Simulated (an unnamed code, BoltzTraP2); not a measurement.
# GeF2 (invented, started as CdI2): band edges, effective masses and transport, part 2 of 3

How do electrons and holes move in GeF2 (invented, started as CdI2)? Find the band edges, their curvature and the transport coefficients against doping.

unnamed code; DFT LDA, scalar-relativistic, plane waves, PAW.

So far, gap on the ground-state mesh (eV): step 2 (a first look on a coarse mesh) 1.73; step 3 (relaxing cell and atoms) 1.75; step 4 (relaxing cell and atoms, k-mesh 9×9×8, smearing width 0.02 eV) 1.70. The relaxed cell has a = 3.526, c = 3.848 Å (conventional setting).

### Step 5. Tight relaxation

The runs that follow take small differences, which need a base closer to rest than an ordinary relaxation gives.

input.yaml reads:

```yaml
crystal:
  lattice:
    - [3.5257082084, 0.0, 0.0]
    - [-1.7628541042, 3.0533528748, 0.0]
    - [0.0, 0.0, 3.8477103226]
  atoms:
    - { symbol: Ge, position: [0.0, 0.0, 0.0] }
    - { symbol: F, position: [0.3333333333, 0.6666666667, 0.2402373707] }
    - { symbol: F, position: [0.6666666667, 0.3333333333, 0.7597626293] }
kpoints:
  mp_grid: { grid: [9, 9, 8] }
hamiltonian:
  xc: lda
scf:
  occupations: { method: fixed }
output:
  forces: true
  stress: true
  eigenvalues: true
  write_density: true
  write_potential: true
  elf: true
  volumetric_format: npy
relax:
  adjacent_minimum: "off"
  f_tol: 0.001
  max_steps: 60
  cell: { stress_tol: 0.01 }
```

Command:

```bash
$ dft run input.yaml --threads 2 --pin off --max-ram 5120MiB --backend cpu --events-out ev --progress --plain --runs-dir out
```

Numbers of over 12 decimals in the logs are rounded to 6 here.

The program printed:

```text
[...]
Crystal: 3 atoms, lattice volume = 41.421 Å³
Basis set: ecut = 420 eV, 799 PW (Γ)
Bands: 18, of which v1, the nominal top of the filled ones, is band 14 counted from 1 (13 counted from 0)
Symmetry: 12 space group operations
[...]
k-points: 81 of 648
[...]
SCF iter   1: F=—  HF=-5803.076635 eV  |F-HF|=—  |Δ(HF+E_count)|=         —  Δρ=1.71e-2  dr2=9.00e-2  ethr=1.77e-3  ⟨swp⟩=4.0  Hψ=6024  notcnv=0  defer=144
[...]
SCF iter   6: F=-5803.052237 eV  HF=-5803.052237 eV  |F-HF|=1.23e-8  |Δ(HF+E_count)|=   8.55e-9  Δρ=8.86e-6  dr2=2.25e-8  ethr=3.57e-10  ⟨swp⟩=9.1  Hψ=10313  notcnv=0
SCF 1 converged in 6 iterations: F = -5803.052237 eV  dr2 = 2.25e-8
[...]
relax step   1: F+E_penalty+E_count = -5803.05223737 eV  Δ(F+E_penalty+E_count) = +0.000e0 eV  max|allowed force component| = 4.459e-4 eV/Å  Δτ_max = 0.0000 Å  P = -0.009 GPa  Ω = 41.421 Å³  (6 SCF iters, dr2 threshold 1.00e-7 eV, accepted)
Crystal: 3 atoms, lattice volume = 41.400 Å³
[...]
SCF iter   5: F=-5803.052354 eV  HF=-5803.052354 eV  |F-HF|=2.73e-12  |Δ(HF+E_count)|=  7.05e-10  Δρ=1.07e-6  dr2=1.08e-10  ethr=6.98e-12  ⟨swp⟩=8.0  Hψ=8428  notcnv=0
SCF 2 converged in 5 iterations: F = -5803.052354 eV  dr2 = 1.08e-10
relax step   2: F+E_penalty+E_count = -5803.05235428 eV  Δ(F+E_penalty+E_count) = -1.169e-4 eV  max|allowed force component| = 2.696e-4 eV/Å  Δτ_max = 0.0005 Å  P = +0.001 GPa  Ω = 41.400 Å³  energy of the carried Pulay correction = +1.140e-4 eV  (5 SCF iters, dr2 threshold 1.95e-9 eV, accepted)
Crystal: 3 atoms, lattice volume = 41.391 Å³
[...]
SCF iter   5: F=-5803.052408 eV  HF=-5803.052408 eV  |F-HF|=1.00e-11  |Δ(HF+E_count)|=  6.18e-11  Δρ=5.17e-7  dr2=4.05e-11  ethr=1.32e-12  ⟨swp⟩=7.6  Hψ=7844  notcnv=0
SCF 3 converged in 5 iterations: F = -5803.052408 eV  dr2 = 4.05e-11
relax step   3: F+E_penalty+E_count = -5803.05240813 eV  Δ(F+E_penalty+E_count) = -5.385e-5 eV  max|allowed force component| = 2.063e-4 eV/Å  Δτ_max = 0.0000 Å  P = -0.001 GPa  Ω = 41.391 Å³  energy of the carried Pulay correction = +1.670e-4 eV  (5 SCF iters, dr2 threshold 3.69e-10 eV, accepted)
[...]
relax step   4: F+E_penalty+E_count = -5803.05232843 eV  Δ(F+E_penalty+E_count) = +7.970e-5 eV  max|allowed force component| = 2.097e-4 eV/Å  Δτ_max = 0.0000 Å  P = -0.007 GPa  Ω = 41.391 Å³  stress off target by 1.63e-2 GPa  SCF on the basis re-selected at this cell (its energy is not comparable with the rows above)  (5 SCF iters)
[...]
relax step   5: F+E_penalty+E_count = -5803.05241660 eV  Δ(F+E_penalty+E_count) = -8.817e-5 eV  max|allowed force component| = 1.068e-4 eV/Å  Δτ_max = 0.0002 Å  P = -0.002 GPa  Ω = 41.374 Å³  energy of the carried Pulay correction = +8.710e-5 eV  (5 SCF iters, dr2 threshold 6.65e-10 eV, accepted)
[...]
SCF iter   5: F=-5803.052327 eV  HF=-5803.052327 eV  |F-HF|=9.09e-13  |Δ(HF+E_count)|=  2.73e-12  Δρ=5.70e-8  dr2=2.50e-13  ethr=1.00e-12  ⟨swp⟩=7.1  Hψ=6816  notcnv=0
SCF 6 converged in 5 iterations: F = -5803.052327 eV  dr2 = 2.50e-13
relax step   6: F+E_penalty+E_count = -5803.05232663 eV  Δ(F+E_penalty+E_count) = +8.996e-5 eV  max|allowed force component| = 9.641e-5 eV/Å  Δτ_max = 0.0000 Å  P = -0.004 GPa  Ω = 41.374 Å³  stress off target by 8.02e-3 GPa  SCF on the basis re-selected at this cell (its energy is not comparable with the rows above)  (5 SCF iters)
[...]
SCF converged after 5 iterations
Free energy (F): -5803.052327 eV
[...]
Internal energy: -5803.052327 eV  (E = F + TS)
E sigma→0 (E₀):  -5803.052327 eV
Fermi energy:    4.994239 eV
[...]
--- Forces (eV/Å), atoms counted from 1 ---
  atom   1  Ge     0.00000000     0.00000000     0.00000000
  atom   2  F      0.00000000     0.00000000    -0.00009641
  atom   3  F     -0.00000000    -0.00000000     0.00009641
  max |Σ_I F_I| component: 3.20e-31 eV/Å
--- Stress (GPa, compression-positive) ---
       -0.001478      -0.000000       0.000000
        0.000000      -0.001478      -0.000000
        0.000000      -0.000000      -0.008018
  P = ⅓ Tr σ = -0.0037 GPa (-0.037 kbar)
--- Band table (eV; the first three rows and the last of 81) ---
  k-point 0: bands = [... 10 lower, 1.0500, 1.0500, 1.7017, 2.2782, 8.5953, 11.2805, 11.2805, 15.0934]
  k-point 1: bands = [... 10 lower, 1.0447, 1.0447, 1.4904, 2.5363, 8.2942, 11.2727, 11.2727, 15.6357]
  k-point 2: bands = [... 10 lower, 1.0262, 1.0262, 1.1906, 2.9773, 7.6239, 11.2555, 11.2555, 17.0350]
  k-point 80: bands = [... 10 lower, 0.0893, 2.0478, 2.0478, 4.9942, 8.7850, 10.8706, 10.8706, 15.9121]
--- Relaxed structure (4 steps of the walk, 4 accepted, 2 SCFs on fresh bases) ---
[...]
cell:  # Å, volume = 41.3742 Å³
    - [3.526282, 0, 0]
    - [-1.763141, 3.053850, -1.4737458459832284e-19]
    - [0, -1.857154196383159e-19, 3.842065]
  atoms:
    - { symbol: Ge, position: [0, 0, 0] }
    - { symbol: F, position: [0.333333, 0.666667, 0.240420] }
    - { symbol: F, position: [0.666667, 0.333333, 0.759580] }
```

Run time: 10 s. Hardware: 2 threads of Arm Neoverse V1, shared host; peak memory 0.35 GiB.

Relaxation path:

| step | energy less that of the first step (eV) | largest force component (eV/Å) | pressure (GPa) | volume (Å³) |
| --- | --- | --- | --- | --- |
| 1 | 0.0000 | 0.0004 | -0.01 | 41.42 |
| 2 | -0.0001 | 0.0003 | 0.00 | 41.40 |
| 3 | -0.0002 | 0.0002 | 0.00 | 41.39 |
| 4* | -0.0001 | 0.0002 | -0.01 | 41.39 |
| 5 | -0.0002 | 0.0001 | 0.00 | 41.37 |
| 6* | -0.0001 | 0.0001 | 0.00 | 41.37 |

Relaxation steps marked * repeat the geometry before them on a plane-wave basis chosen anew for their cell, so energy and pressure can jump there.

Forces are held to the 12 operations that the run works with; a distortion that breaks them can't arise in this run.

| conventional cell, symmetrised | before | after | change |
| --- | --- | --- | --- |
| a (Å) | 3.526 | 3.526 | +0.0 % |
| b (Å) | 3.526 | 3.526 | +0.0 % |
| c (Å) | 3.848 | 3.842 | -0.1 % |
| volume (Å³/atom) | 13.81 | 13.79 | -0.1 % |

Final coordinates:

```
Ge F
1.0
     3.52628    0.00000    0.00000
    -1.76314    3.05385    0.00000
     0.00000    0.00000    3.84207
Ge F
1 2
Direct
  0.00000 0.00000 0.00000
  0.33333 0.66667 0.24042
  0.66667 0.33333 0.75958
```

This step gave:

| Item | Value |
| --- | --- |
| free energy | -5803.0523 eV |
| pressure | -0.003658 GPa |
| energy per atom | -1934.3508 eV |
| volume per atom | 13.79 Å³ |
| gap on the ground-state mesh | 1.695 eV |
| direct gap on the ground-state mesh | 3.108 eV |

ELF in the ac plane at fractional y = 0.000, with atoms of Ge within 0.2 Å of it. It is the smooth field of the valence electrons, not physical close to the nuclei.

Ten even steps from '0' (0.02) to '9' (0.49), each cell a mean:
```
01584211125841
35773223224874
89853356423688
99732368632479
87421356521257
43100123210013
00000000000000
00000000000000
21000011100001
86411356421247
99632367632479
99852357533689
46873233324785
02584211125851
50485200026730
```
Columns run along a (3.5 Å), rows up along c (3.8 Å). Atoms in or near the plane, at fractional coordinates: Ge at (0.00, 0.00).

Electrostatic potential energy in the ac plane at fractional y = 0.000, with atoms of Ge within 0.2 Å of it. With pseudopotentials it is smooth inside the atoms' cores, unlike the true potential.

Values in eV, 15 rows by 14 columns, each cell a mean:
```
-34 -33 -28 -15   0   6   8   9   8   5  -3 -19 -29 -34
-31 -28 -22  -8   3   7   9   9   8   6   1 -12 -23 -29
-21 -18 -10   0   5   8   9   9   8   7   4  -3 -12 -19
 -3  -1   2   5   8   9  10   9   9   9   7   4   1  -2
  4   5   6   8   9  10  10  10  10  10   9   7   6   5
  7   8   8   9  10  11  11  11  11  11  10   9   8   8
  9   9   9  10  11  11  11  11  11  11  11  10   9   9
  9   9  10  10  11  11  11  11  11  11  11  10   9   9
  8   8   9  10  10  11  11  11  11  11  10   9   9   8
  5   6   7   8  10  10  11  11  11  10   9   8   7   6
 -1   0   3   6   8   9   9  10  10   9   8   5   3   0
-16 -12  -5   2   6   8   9   9   9   8   5   1  -7 -13
-30 -27 -20  -7   3   7   9   9   8   6   2 -10 -21 -28
-34 -32 -27 -14   0   6   8   9   8   5  -2 -18 -28 -33
-34 -34 -30 -17  -1   5   8   9   8   5  -4 -21 -31 -34
```
Columns run along a (3.5 Å; values clipped at the 3rd and 97th percentile), rows up along c (3.8 Å). Atoms in or near the plane, at fractional coordinates: Ge at (0.00, 0.00).

Valence density in the ac plane at fractional y = 0.000, with atoms of Ge within 0.2 Å of it. It is the smooth field of the valence electrons, not physical close to the nuclei.

Ten steps, logarithmic in the rise over the least value, from '_' (0 e/Å³) to '@' (47 e/Å³), each cell a mean:
```
%%##==..____________..::++##
++==::..______________..--++
::::..________________....::
..__________________________
____________________________
____________________________
____________________________
____________________________
____________________________
____________________________
____________________________
......__________________....
++==::..______________..::==
%%**==..____________..::==##
@@%%++::..__________..::++%%
```
Columns run along a (3.5 Å), rows up along c (3.8 Å). Atoms in or near the plane, at fractional coordinates: Ge at (0.00, 0.00).

### Step 6. Band mesh and path

A mesh of 15×15×12 points at fixed density shows where the extrema lie and feeds the interpolation.

input.yaml reads:

```yaml
crystal:
  lattice:
    - [3.5262823959, 0.0, 0.0]
    - [-1.7631411979, 3.0538501357, 0.0]
    - [0.0, 0.0, 3.8420653674]
  atoms:
    - { symbol: Ge, position: [0.0, 0.0, 0.0] }
    - { symbol: F, position: [0.3333333333, 0.6666666667, 0.2404196926] }
    - { symbol: F, position: [0.6666666667, 0.3333333333, 0.7595803074] }
kpoints:
  mp_grid: { grid: [9, 9, 8] }
  band_path:
    path:
      - [[0.0, 0.0, 0.0], [0.5, 0.0, 0.0], [0.33333333, 0.33333333, 0.0], [0.0, 0.0, 0.0], [0.0, 0.0, 0.5], [0.5, 0.0, 0.5], [0.33333333, 0.33333333, 0.5], [0.0, 0.0, 0.5]]
      - [[0.5, 0.0, 0.5], [0.5, 0.0, 0.0]]
      - [[0.33333333, 0.33333333, 0.5], [0.33333333, 0.33333333, 0.0]]
    npoints: 8
hamiltonian:
  xc: lda
scf:
  occupations: { method: gaussian, width: 0.01 }
  n_extra_bands: 9
output:
  eigenvalues: true
  boltztrap: { nscf_kmesh: [15, 15, 12] }
checkpoint:
  read: start.run
  write: ck
  compress: false
  write_wavefunctions: false
  write_every: 100000
```

The program printed:

```text
[...]
Crystal: 3 atoms, lattice volume = 41.374 Å³
Basis set: ecut = 420 eV, 799 PW (Γ)
Bands: 23, of which v1, the nominal top of the filled ones, is band 14 counted from 1 (13 counted from 0)
Symmetry: 12 space group operations
[...]
k-points: 81 of 648
[...]
SCF iter   1: F=—  HF=-5803.052327 eV  |F-HF|=—  |Δ(HF+E_count)|=         —  Δρ=4.31e-7  dr2=1.69e-11  ethr=8.75e-8  ⟨swp⟩=3.0  Hψ=13744  notcnv=0
eigensolver tolerance schedule: the retry pair's looser diagonalisation over-reported the residual by 1450544.25 of it (diagonalisation noise at an unbounded share of the residual, at the tolerance the schedule requests for it); recorded, not acted on — ethr = c·dr2/N_el stays at c = 1.0e-1
[...]
SCF iter   2: F=-5803.052327 eV  HF=-5803.052327 eV  |F-HF|=5.46e-12  |Δ(HF+E_count)|=   2.05e-9  Δρ=2.63e-7  dr2=6.77e-12  ethr=1.00e-12  ⟨swp⟩=4.2  Hψ=5371  notcnv=0
SCF 1 converged in 2 iterations: F = -5803.052327 eV  dr2 = 6.77e-12
[...]
NSCF: frozen V_eff on 75 k-points
[...]
SCF converged after 2 iterations
Free energy (F): -5803.052327 eV
[...]
Internal energy: -5803.052327 eV  (E = F + TS)
E sigma→0 (E₀):  -5803.052327 eV
Fermi energy:    5.841849 eV
[...]
--- Band table (eV; the first three rows and the last of 81) ---
  k-point 0: bands = [... 10 lower, 1.0500, 1.0500, 1.7017, 2.2782, 8.5953, 11.2805, 11.2805, 15.0934, ... 5 higher]
  k-point 1: bands = [... 10 lower, 1.0447, 1.0447, 1.4904, 2.5363, 8.2942, 11.2727, 11.2727, 15.6357, ... 5 higher]
  k-point 2: bands = [... 10 lower, 1.0262, 1.0262, 1.1906, 2.9773, 7.6239, 11.2555, 11.2555, 17.0350, ... 5 higher]
  k-point 80: bands = [... 10 lower, 0.0893, 2.0478, 2.0478, 4.9942, 8.7850, 10.8706, 10.8706, 15.9121, ... 5 higher]
```

Run time: 6.5 s. Hardware: 2 threads; peak memory 0.36 GiB.

Electronic bands along the path, in eV, zero at the Fermi level of the run; v1 is the highest filled band, c1 the lowest empty one:

| point | v4 | v3 | v2 | v1 | c1 | c2 | c3 |
| --- | --- | --- | --- | --- | --- | --- | --- |
| Γ | -4.79 | -4.79 | -4.14 | -3.56 | 2.75 | 5.44 | 5.44 |
| halfway | -5.03 | -4.37 | -3.78 | -2.17 | 3.50 | 4.23 | 5.94 |
| M | -4.83 | -4.24 | -4.18 | -1.24 | 3.04 | 5.20 | 6.38 |
| halfway | -4.77 | -4.47 | -4.25 | -1.15 | 3.61 | 5.21 | 5.81 |
| K | -4.82 | -4.46 | -4.46 | -1.06 | 4.76 | 4.76 | 5.20 |
| halfway | -4.87 | -4.54 | -3.85 | -1.87 | 3.84 | 4.02 | 5.95 |
| Γ | -4.79 | -4.79 | -4.14 | -3.56 | 2.75 | 5.44 | 5.44 |
| halfway | -4.82 | -4.82 | -4.65 | -2.87 | 1.78 | 5.41 | 5.41 |
| A | -4.94 | -4.88 | -4.88 | -2.26 | 0.85 | 5.39 | 5.39 |
| halfway | -4.72 | -4.48 | -4.22 | -1.91 | 1.57 | 4.86 | 5.91 |
| L | -4.73 | -4.34 | -4.26 | -1.28 | 2.13 | 4.75 | 6.38 |
| halfway | -5.32 | -4.00 | -3.92 | -1.08 | 2.52 | 4.74 | 5.84 |
| H | -5.75 | -3.79 | -3.79 | -0.85 | 2.94 | 5.03 | 5.03 |
| halfway | -5.05 | -4.16 | -4.13 | -1.75 | 1.81 | 4.77 | 5.92 |
| A | -4.94 | -4.88 | -4.88 | -2.26 | 0.85 | 5.39 | 5.39 |
| jump to L | -4.73 | -4.34 | -4.26 | -1.28 | 2.13 | 4.75 | 6.38 |
| halfway | -4.75 | -4.45 | -3.99 | -1.26 | 2.66 | 4.57 | 6.38 |
| M | -4.83 | -4.24 | -4.18 | -1.24 | 3.04 | 5.20 | 6.38 |
| jump to H | -5.75 | -3.79 | -3.79 | -0.85 | 2.94 | 5.03 | 5.03 |
| halfway | -5.25 | -4.08 | -4.08 | -0.96 | 3.76 | 4.89 | 4.89 |
| K | -4.82 | -4.46 | -4.46 | -1.06 | 4.76 | 4.76 | 5.20 |

The electronic bands as a text plot (rows in eV, shown from -6.9 to 4.8 only):

```
    4.6 |  + +     ++  +  +           ++++++  ++++    ++++     ++
    4.1 |   +     +  ++ ++
    3.6 |  +++   +     + +                                   ++
    3.1 | +   +++         ++                 +           ++++
    2.6 |+                  ++             ++ ++       ++
    2.1 |                     +        ++++     +     +
    1.6 |                      +     ++          ++
    1.1 |                       ++ ++              ++
    0.6 |                         +                  +
    0.2 |
   -0.3 |
   -0.8 |           *                       ***             *****
   -1.3 |     ****** ***               *****   **     ******
   -1.8 |    *          *            **          **
   -2.3 |   *            *      *****              ***
   -2.8 |  *                   *
   -3.3 | *               *  **
   -3.8 |*****          *****              *****        *   **
   -4.2 |  *************    **      ********    ****  ******  ***
   -4.7 |**   *****************************       **********   **
   -5.2 |*****             ******  **      *   ******        **
   -5.7 | *********  ******         ******  ***  * *  *    **
   -6.2 |    ************            *    **   ****    *****  ***
   -6.7 |                             ***********     ***   **
         Γ      M   K       Γ     A      L   H      A|L   M|H   K
```

The path shows an indirect gap of 1.70 eV (valence top at H, conduction bottom at A). The least direct gap is 3.11 eV.

### Step 7. Curvature at the band edges

Central differences along 13 directions give the curvature at each extremum. Two step lengths are used, which the caption names.

input.yaml, the sections that differ from step 6:

```yaml
kpoints:
  mp_grid: { grid: [9, 9, 8] }
output:
  eigenvalues: true
  eigenstates:
    kpoints:
      - [0.0, 0.0, -0.5]
      - [0.004489802, -0.002244901, -0.5]
      - [0.0, 0.003888283, -0.5]
      - [0.0, 0.0, -0.49510813]
      - [0.00317477, 0.001162046, -0.5]
      - [0.00317477, -0.004336816, -0.5]
      - [0.00317477, -0.001587385, -0.496540926]
      - [0.00317477, -0.001587385, -0.503459074]
      [... 98 more points cut here ...]
# crystal, hamiltonian, scf, checkpoint: as in step 6
```

The program printed:

```text
[...]
Crystal: 3 atoms, lattice volume = 41.374 Å³
Basis set: ecut = 420 eV, 799 PW (Γ)
Bands: 23, of which v1, the nominal top of the filled ones, is band 14 counted from 1 (13 counted from 0)
Symmetry: 12 space group operations
[...]
k-points: 81 of 648
[...]
SCF iter   2: F=-5803.052327 eV  HF=-5803.052327 eV  |F-HF|=5.46e-12  |Δ(HF+E_count)|=   2.05e-9  Δρ=2.63e-7  dr2=6.77e-12  ethr=1.00e-12  ⟨swp⟩=4.2  Hψ=5371  notcnv=0
SCF 1 converged in 2 iterations: F = -5803.052327 eV  dr2 = 6.77e-12
[...]
SCF converged after 2 iterations
Free energy (F): -5803.052327 eV
[...]
Internal energy: -5803.052327 eV  (E = F + TS)
E sigma→0 (E₀):  -5803.052327 eV
Fermi energy:    5.841849 eV
[...]
--- Band table (eV; the first three rows and the last of 81) ---
  k-point 0: bands = [... 10 lower, 1.0500, 1.0500, 1.7017, 2.2782, 8.5953, 11.2805, 11.2805, 15.0934, ... 5 higher]
  k-point 1: bands = [... 10 lower, 1.0447, 1.0447, 1.4904, 2.5363, 8.2942, 11.2727, 11.2727, 15.6357, ... 5 higher]
  k-point 2: bands = [... 10 lower, 1.0262, 1.0262, 1.1906, 2.9773, 7.6239, 11.2555, 11.2555, 17.0350, ... 5 higher]
  k-point 80: bands = [... 10 lower, 0.0893, 2.0478, 2.0478, 4.9942, 8.7850, 10.8706, 10.8706, 15.9121, ... 5 higher]
```

Wall time 3.1 s (2 threads); peak memory 0.33 GiB; 6 s of CPU time.

This step gave:

| Item | Value |
| --- | --- |
| gap | 1.695 eV |
| least direct gap at the extrema | 3.108 eV |

Principal masses from central differences at 0.008 and 0.03 1/Å; none where several bands meet, where no mass tensor could be fitted or where the gap at the point is too small for a parabola. Band extrema:

| band | point | k1 | k2 | k3 | valleys in the zone | degeneracy | E - E_VBM (eV) | direct gap there (eV) | m1 (m_e) | m2 (m_e) | m3 (m_e) | DOS mass of one valley (m_e) | conductivity mass (m_e) | non-parabolicity (1/eV) |
| --- | --- | --- | --- | --- | --- | --- | --- | --- | --- | --- | --- | --- | --- | --- |
| conduction | A | 0 | 0 | -0.5 | 1 | 1 | 1.695 | 3.108 | 0.528 | 1.11 | 1.11 | 0.866 | 0.812 | - |
| valence | H | 0.3333 | 0.3333 | -0.5 | 2 | 1 | 0 | 3.791 | 1.08 | 1.08 | 4.55 | 1.74 | 1.45 | - |

Cartesian directions of the cell. Directional masses, by row:

| band | point | branch from the edge | offset from the edge (eV) | m along 100 (m_e) | m along 010 (m_e) | m along 001 (m_e) | m along 110 (m_e) | m along 101 (m_e) | m along 011 (m_e) | m along 111 (m_e) |
| --- | --- | --- | --- | --- | --- | --- | --- | --- | --- | --- |
| conduction | A | 1 | 0 | 1.1 | 1.1 | 0.519 | 1.09 | 0.723 | 0.723 | 0.814 |
| valence | H | 1 | 0 | 1.08 | 1.08 | 4.55 | 1.08 | 1.74 | 1.75 | 1.45 |

The band alignment (eV, zero at the valence-band maximum):

|  | energy (eV) |
| --- | --- |
| conduction A | 1.70 |
| valence H | 0.00 |

The refined gap is 1.695 eV, within a few meV of the value on the ground-state mesh.

(Continued in part 3 of 3.)

[Launcher and loader lines and one remark on files are left out of these logs.]

[Logs are printed without paths, hosts, clocks, repeated set-up lines and the standing remarks that a program may print on its own settings, such as how far it seeks lower states.]

[Hosts, paths, dates, database ids (printed as entryN), source tags and the programs' standing remarks are cut or masked in the printed files.]
